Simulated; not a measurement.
Two G0W0 runs on WS2 (2H monolayer).

The cell holds 3 atoms: 1 W and 2 S. Its edges and angles: a = 3.124 Å, b = 3.124 Å, c = 29.500 Å, α = 90.0°, β = 90.0°, γ = 120.0°. Vacuum lies along c.

```
W S
1.0
     3.12365    0.00000    0.00000
    -1.56183    2.70516    0.00000
     0.00000    0.00000   29.50000
W S
1 2
Cartesian
  0.0000 1.8034 14.7500
  1.5618 0.9017 16.3226
  1.5618 0.9017 13.1774
```

The structure was relaxed with PBEsol-D3(BJ). The runs that relaxed it are not among those shown. Spin-orbit coupling is left out unless a run names it. PAW set soft_2, made with PBE.

The first (start PBEsol, 9×9×1 mesh, 483 empty bands, screening to 90 eV; 1 × NVIDIA H100 80GB HBM3 (shared by 6 runs) with 3 threads of AMD EPYC 7R13 (Zen 3), shared host) gave, on its mesh: starting gap 2.04 eV, G0W0 gap 2.86 eV, mean of 1 + 4πα/V (set by the cell height) 2.77, 54 s.

Question: The second changes empty bands from 483 to 200 and screening cutoff (eV) from 90.0 to 50. What does it give?

It gave: starting gap 2.04 eV, G0W0 gap 2.83 eV, mean of 1 + 4πα/V (set by the cell height) 2.80, 28 s. The G0W0 gap moves by −0.03 eV, +0.00 eV from the start and −0.03 eV from the correction.

Limits: not at the basis limit; coarse mesh for a sheet; no spin-orbit coupling.

[Paths, hosts, dates, memory and timing lines, banners, echoed tables and standing remarks are left out of the program output.]

[Logs are printed without paths, hosts, clocks, repeated set-up lines and the standing remarks that a program may print on its own settings, such as how far it seeks lower states.]

[Runs of the session that timed out or met a known fault of the program may be left out.]

[Cells called generated may have been cut or substituted from an entry of the Crystallography Open Database or the Materials Project.]

[Hosts, paths, dates, database ids (printed as entryN), source tags and the programs' standing remarks are cut or masked in the printed files.]
